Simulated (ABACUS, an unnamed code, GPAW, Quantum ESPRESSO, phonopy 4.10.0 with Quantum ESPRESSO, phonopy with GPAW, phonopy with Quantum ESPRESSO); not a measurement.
## Al3In (Fm-3m): zone-centre modes from displaced atoms: force constants by phonopy, Quantum ESPRESSO PBEsol

phonopy 4.10.0 with Quantum ESPRESSO 7.5; DFT PBEsol, plane waves, GBRV ultrasoft pseudopotentials.

The structure was built from a prototype and need not be the compound's stable phase.

The structure is cubic, space group Fm-3m (No. 225). Conventional cell: a = 6.618 Å, b = 6.618 Å, c = 6.618 Å, α = 90.00°, β = 90.00°, γ = 90.00°. Nearest to In lie 8 Al at 2.87 Å. Nearest to Al lie 8 Al at 2.87 Å. Nearest to Al lie 4 Al at 2.87 Å and 4 In at 2.87 Å. Farther neighbours are not listed.

Worked out from the results:

```yaml
highest_optical_zone_centre_mode_no_lo_to_term: 225.1 cm⁻¹
lowest_optical_zone_centre_mode: 156.1 cm⁻¹
```

No LO-TO term; unit eigenvectors of the mass-weighted matrix. The modes at Γ (shares of kinetic energy by element, %):

| mode | frequency (cm⁻¹) | symmetry | In % | Al % |
| --- | --- | --- | --- | --- |
| 1 | 0.0 | T1u | 59 | 41 |
| 2 | 0.0 | T1u | 59 | 41 |
| 3 | 0.0 | T1u | 59 | 41 |
| 4 | 156.1 | T1u | 35 | 65 |
| 5 | 156.1 | T1u | 35 | 65 |
| 6 | 156.1 | T1u | 35 | 65 |
| 7 | 170.2 | T2g | 0 | 100 |
| 8 | 170.2 | T2g | 0 | 100 |
| 9 | 170.2 | T2g | 0 | 100 |
| 10 | 225.1 | T1u | 6 | 94 |
| 11 | 225.1 | T1u | 6 | 94 |
| 12 | 225.1 | T1u | 6 | 94 |

Displacements in mode 6 (156.1 cm⁻¹), the largest set to 1:
```
In1  0.00 -0.21 -0.40
Al2  0.00  0.53  1.00
Al3  0.00  0.18  0.35
Al4  0.00  0.18  0.35
```

Displacements in mode 11 (225.1 cm⁻¹), the largest set to 1:
```
In1  0.21  0.00  0.00
Al2  1.00  0.00  0.00
Al3 -0.94  0.00  0.00
Al4 -0.94  0.00  0.00
```

The lowest optical mode at Γ lies at 156 cm⁻¹.

**Question.** Which input gives these results?

The system, level and task follow from the heading and the kind of results. Meshes, cutoffs and thresholds can't be read from the results; these are the ones that the run used.

Contents of phonons.py:

```python
import numpy as np
import phonopy

ph = phonopy.load('phonopy_disp.yaml', produce_fc=False, is_nac=False)
f = np.load('forces.npy')
ph.forces = f - f.mean(axis=1, keepdims=True)
ph.produce_force_constants()
ph.symmetrize_force_constants()
ph.run_qpoints([[0, 0, 0]])
print('THz', np.round(ph.qpoints.frequencies[0], 3))
ph.set_irreps([0, 0, 0], degeneracy_tolerance=0.05)
ph.show_irreps()
```

Launch:

```sh
$ python phonons.py
```

Cost of the run (Quantum ESPRESSO, forces on displaced supercells, PBEsol, Al3In, 4 atoms, k-mesh 12×12×12, supercell 1×1×1): 5.3 min of wall time on 2 threads of Intel Xeon Platinum 8259CL at 2.50GHz (Skylake/Cascade Lake), shared host.

[Host names and launcher messages were left out of these logs when they were recorded.]

[Logs are printed without paths, hosts, clocks, repeated set-up lines and the standing remarks that a program may print on its own settings, such as how far it seeks lower states.]

[Hosts, paths, dates, database ids (printed as entryN), source tags and the programs' standing remarks are cut or masked in the printed files.]
